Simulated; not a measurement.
# A CaSnO3/PbZrO3 heterostructure: alignment and tunnelling, part 5 of 5

Wanted: offsets, T(E) and decay with thickness for CaSnO3/PbZrO3. The lead is CaSnO3 perovskite(001) and the layer set into it PbZrO3 perovskite(001), on a common net of side 4.06 Å (+0.0 % and -3.1 % against typed lattice constants near PBE's). Layer spacings come from each crystal relaxed along the normal on that net, and the joins take the mean spacing. The first steps treat the bulk crystals alone. PBEsol has lattice constants of its own, so the true strain differs.

PBEsol DFT, plane waves, PAW files (the session's first sound run).

So far. Step 11 (Aligning the bands): The valence offset is +0.09 eV. Inside the windows the averaged potential varies by 0.011 eV at most, within the program's limit of 0.03 eV. By hand: the valence edge lies +2.902 eV from the mean potential in the first crystal and +4.944 eV in the second, and the means differ by -1.951 eV across the join, so the offset is (+4.944) − (+2.902) + (-1.951) = +0.090 eV. Step 13 (Relaxation): The largest force component on a free atom ends at 0.020 eV/Å.

The structure was built from a prototype and need not be the compound's stable phase.

## 14. T(E) with relaxed joins, stack CaSnO3 10 / PbZrO3 8, barrier thickness 16.71 Å

This step: PBEsol DFT, plane waves, PAW files; ballistic transmission by layer matching, the first crystal as both leads.

T(E) again on the relaxed positions.

Contents of input.yaml:

```yaml
crystal:
  lattice:
    - [4.06, 0.0, 0.0]
    - [0.0, 4.06, 0.0]
    - [0.0, 0.0, 36.757572791]
  atoms:
    - { symbol: O, position: [0.5, 0.5, -3.45383e-05] }
    - { symbol: Ca, position: [0.0, 0.0, 0.0006932345] }
    - { symbol: O, position: [0.5, 0.0, 0.0541909575] }
    - { symbol: O, position: [0.0, 0.5, 0.0541909575] }
    - { symbol: Sn, position: [0.5, 0.5, 0.0542820497] }
    - { symbol: O, position: [0.5, 0.5, 0.1088002583] }
    - { symbol: Ca, position: [0.0, 0.0, 0.1088002583] }
    - { symbol: O, position: [0.5, 0.0, 0.1632003875] }
    - { symbol: O, position: [0.0, 0.5, 0.1632003875] }
    - { symbol: Sn, position: [0.5, 0.5, 0.1632003875] }
    - { symbol: O, position: [0.5, 0.5, 0.2176005166] }
    - { symbol: Ca, position: [0.0, 0.0, 0.2176005166] }
    - { symbol: O, position: [0.5, 0.0, 0.2720006458] }
    - { symbol: O, position: [0.0, 0.5, 0.2720006458] }
    - { symbol: Sn, position: [0.5, 0.5, 0.2720006458] }
    - { symbol: O, position: [0.5, 0.5, 0.3264007749] }
    - { symbol: Ca, position: [0.0, 0.0, 0.3264007749] }
    - { symbol: O, position: [0.5, 0.0, 0.3808009041] }
    - { symbol: O, position: [0.0, 0.5, 0.3808009041] }
    - { symbol: Sn, position: [0.5, 0.5, 0.3808009041] }
    - { symbol: O, position: [0.5, 0.5, 0.4352555184] }
    - { symbol: Ca, position: [0.0, 0.0, 0.434695045] }
    - { symbol: O, position: [0.5, 0.0, 0.4883839526] }
    - { symbol: O, position: [0.0, 0.5, 0.4883839526] }
    - { symbol: Sn, position: [0.5, 0.5, 0.4898465112] }
    - { symbol: O, position: [0.5, 0.5, 0.5450173796] }
    - { symbol: Pb, position: [0.0, 0.0, 0.5441382698] }
    - { symbol: O, position: [0.5, 0.0, 0.6023464384] }
    - { symbol: O, position: [0.0, 0.5, 0.6023464384] }
    - { symbol: Zr, position: [0.5, 0.5, 0.6022341145] }
    - { symbol: O, position: [0.5, 0.5, 0.658905861] }
    - { symbol: Pb, position: [0.0, 0.0, 0.658618944] }
    - { symbol: O, position: [0.5, 0.0, 0.7160756472] }
    - { symbol: O, position: [0.0, 0.5, 0.7160756472] }
    - { symbol: Zr, position: [0.5, 0.5, 0.7160592211] }
    - { symbol: O, position: [0.5, 0.5, 0.7730573506] }
    - { symbol: Pb, position: [0.0, 0.0, 0.7729866344] }
    - { symbol: O, position: [0.5, 0.0, 0.830247107] }
    - { symbol: O, position: [0.0, 0.5, 0.830247107] }
    - { symbol: Zr, position: [0.5, 0.5, 0.8301023577] }
    - { symbol: O, position: [0.5, 0.5, 0.8871806736] }
    - { symbol: Pb, position: [0.0, 0.0, 0.887538241] }
    - { symbol: O, position: [0.5, 0.0, 0.9459728267] }
    - { symbol: O, position: [0.0, 0.5, 0.9459728267] }
    - { symbol: Zr, position: [0.5, 0.5, 0.9441948075] }
kpoints:
  mp_grid: { grid: [6, 6, 1] }
scf:
  occupations: { method: fixed }
  max_iter: 120
hamiltonian:
  xc: pbesol
output:
  eigenvalues: true
  dos: null
  transmission:
    leads: [[10, 15]]
    kpoints: [[0.0, 0.0], [0.5, 0.5]]
    e_range: [-1.5, 3.5]
    de: 0.06
  write_potential: true
  write_density: true
  volumetric_format: npy
checkpoint:
  write: relaxed.run
  compress: false
  write_wavefunctions: false
```

On the command line:

```sh
$ dft run input.yaml --threads 8 --pin off --max-ram 20480MiB --backend cpu --events-out ev --progress --plain --runs-dir out
```

Numbers of over 12 decimals in the logs are rounded to 6 here.

What it wrote:

```text
[...]
Crystal: 45 atoms, lattice volume = 605.897 Å³
Basis set: ecut = 420 eV, 11899 PW (Γ)
Bands: 238, of which v1, the nominal top of the filled ones, is band 193 counted from 1 (192 counted from 0)
Symmetry: 8 space group operations
[...]
k-points: 10 of 36
[...]
SCF iter   1: F=—  HF=-117428.955507 eV  |F-HF|=—  |Δ(HF+E_count)|=         —  Δρ=1.68e-2  dr2=1.49e0  ethr=1.77e-3  ⟨swp⟩=4.9  Hψ=8350  notcnv=0  defer=419
[...]
SCF iter  10: F=-117428.590850 eV  HF=-117428.590850 eV  |F-HF|=4.39e-9  |Δ(HF+E_count)|=   1.35e-8  Δρ=1.69e-6  dr2=1.51e-8  ethr=2.59e-11  ⟨swp⟩=16.8  Hψ=15239  notcnv=0
SCF 1 converged in 10 iterations: F = -117428.590850 eV  dr2 = 1.51e-8
[...]
transmission: 14 of 120 steps passed
transmission: 30 of 120 steps passed
[...]
transmission: 120 of 120 steps passed
SCF converged after 10 iterations
Free energy (F): -117428.590850 eV
[...]
Internal energy: -117428.590850 eV  (E = F + TS)
E sigma→0 (E₀):  -117428.590850 eV
Fermi energy:    9.390132 eV
[...]
--- Band table (eV; the first three rows and the last of 10) ---
  k-point 0: bands = [... 189 lower, 8.8658, 8.8658, 9.0651, 9.0651, 11.1183, 11.8148, 11.9748, 12.6961, ... 41 higher]
  k-point 1: bands = [... 189 lower, 8.7496, 8.7732, 8.8023, 8.9908, 11.9643, 12.4199, 12.4679, 12.9401, ... 41 higher]
  k-point 2: bands = [... 189 lower, 8.8561, 8.9243, 8.9735, 9.0603, 12.6125, 12.7623, 13.0295, 13.1408, ... 41 higher]
  k-point 9: bands = [... 189 lower, 9.3205, 9.3205, 9.3415, 9.3901, 13.5614, 13.8728, 13.8728, 13.9658, ... 41 higher]
--- Transmission ---
  basis      : 145 plane waves across, 60 finite elements along
  points     : 2, as listed
[...]
channels       : 0.000000e0 a spin
[...]
slowest decay  : 0.1700 /Å at (0.0000, 0.0000)
  junction   : crystal 0 to crystal 0, 8.30 to 41.06 Å
    transmission   : 0.000000e0 a spin
[...]
```

It took 23 s on 8 threads of INTEL XEON PLATINUM 8581C at 2.10GHz (Emerald Rapids), shared host; peak memory 5.2 GiB.

Numbers from this step:

| Quantity | Value |
| --- | --- |
| free energy | -117428.5908 eV |
| gap on the k-mesh | 1.728 eV |
| potential step in the lower lead | 76.3 meV |

One spin. Table of transmission, mean over the listed wavevectors by energy, zero at the highest filled level on the SCF mesh:

| energy (eV) | transmission, mean over the listed wavevectors |
| --- | --- |
| -1.50 | 1.53 |
| -1.38 | 1.63 |
| -1.26 | 1.27 |
| -1.08 | 1.00 |
| -0.96 | 1.04 |
| -0.84 | 0.874 |
| -0.72 | 0.581 |
| -0.54 | 0.663 |
| -0.48 | 0.977 |
| -0.42 | 0.540 |
| -0.30 | 0.0293 |
| -0.18 | 0.00208 |
| 0.00 | 0 |
| 0.12 | 0 |
| 0.24 | 0 |
| 0.36 | 0 |
| 0.54 | 0 |
| 0.66 | 0 |
| 0.78 | 0 |
| 0.90 | 0 |
| 1.08 | 0 |
| 1.20 | 0 |
| 1.32 | 0 |
| 1.44 | 0 |
| 1.62 | 4.0e-5 |
| 1.74 | 6.7e-5 |
| 1.86 | 1.0e-4 |
| 1.98 | 1.6e-4 |
| 2.16 | 4.0e-4 |
| 2.28 | 9.1e-4 |
| 2.40 | 0.00312 |
| 2.52 | 0.0323 |
| 2.58 | 0.306 |
| 2.70 | 0.0186 |
| 2.82 | 0.00835 |
| 2.94 | 0.00779 |
| 3.06 | 0.0118 |
| 3.24 | 0.0815 |
| 3.30 | 0.315 |
| 3.36 | 0.222 |
| 3.48 | 0.0287 |

At the listed wavevectors the lead's channels close after -0.06 eV and open again at +1.50 eV (grid energies). At +1.70 eV, 0.2 eV over the upper of these grid energies, the mean transmission is 5.8e-5, and at -0.26 eV it is 0.015. In the worse lead the potential repeats within 76 meV, which the program flags as too much for a lead, so the lead is short or a field runs through it.

## 15. Band offsets on the relaxed joins

This step: Band offsets by the line-up of averaged potentials, PBEsol DFT, plane waves, PAW files.

The spacings at the joins set the interface dipole, so the alignment is repeated on the relaxed stack.

Contents of align.yaml:

```yaml
offset:
  left:
    bulk: { run: CaSnO3.run }
    window: [5.682, 12.363]
    period: 3.9992
  right:
    bulk: { run: PbZrO3.run }
    window: [24.568, 30.139]
    period: 4.1904
  interface: { run: relaxed.run, axis: 3 }
```

On the command line:

```sh
$ dft align-bands align.yaml -- --threads 8 --pin off
```

What it wrote:

```text
valence offset -0.061 eV, conduction offset +0.678 eV (right less left)
[...]
line-up -2.1026 eV
  of the cell's run: the potential's macroscopic average varies by 0.0738 eV from 5.682 to 12.363 Å, more than 0.03 eV: the crystal is too thin there to have an interior, or the window reaches out of it, or the period is not the layers'; the potential's macroscopic average varies by 0.0848 eV from 24.568 to 30.139 Å, more than 0.03 eV: the crystal is too thin there to have an interior, or the window reaches out of it, or the period is not the layers'
```

It took 0.08 s on 8 threads.

This step gave:

```yaml
valence_band_offset: -0.06140 eV
conduction_band_offset: 0.6775 eV
line_up_of_the_mean_potentials: -2.103 eV
climb_of_the_potential_across_the_left_window: -0.07377 eV
climb_of_the_potential_across_the_right_window: 0.08479 eV
```

The valence offset is -0.06 eV. The program warns that the averaged potential varies by up to 0.085 eV inside a window, over its limit of 0.03 eV, so these middles are not quite bulk-like. The climbs have opposite signs, a built-in field, so the offset depends on where the windows lie. By hand: the valence edge lies +2.902 eV from the mean potential in the first crystal and +4.944 eV in the second, and the means differ by -2.103 eV across the join, so the offset is (+4.944) − (+2.902) + (-2.103) = -0.061 eV.

## 16. Summary of results

```
valence-band offset (barrier less lead)    : 0.0898 eV
conduction-band offset (barrier less lead) : 0.829 eV
valence-band offset, relaxed joins         : -0.0614 eV
conduction-band offset, relaxed joins      : 0.678 eV
```

On joins as laid the valence offset is +0.09 eV and the conduction offset +0.83 eV. The gaps are staggered (type II): the layer blocks electrons and collects holes. Relaxing the joins moves the cell's gap from 1.74 to 1.73 eV. The offsets join the lowest edges, whatever their valley, so carriers of one wavevector can meet a higher barrier. On relaxed joins the offsets are -0.06 and +0.68 eV. The averaged potential varies inside a window by more than the smaller offset, so the type isn't settled. A semilocal functional narrows gaps, and that error enters the offsets. The transmission is the mean over the listed wavevectors alone, without spin-orbit coupling.

[Logs are printed without paths, hosts, clocks, repeated set-up lines and the standing remarks that a program may print on its own settings, such as how far it seeks lower states.]

[Hosts, paths, dates, database ids (printed as entryN), source tags and the programs' standing remarks are cut or masked in the printed files.]
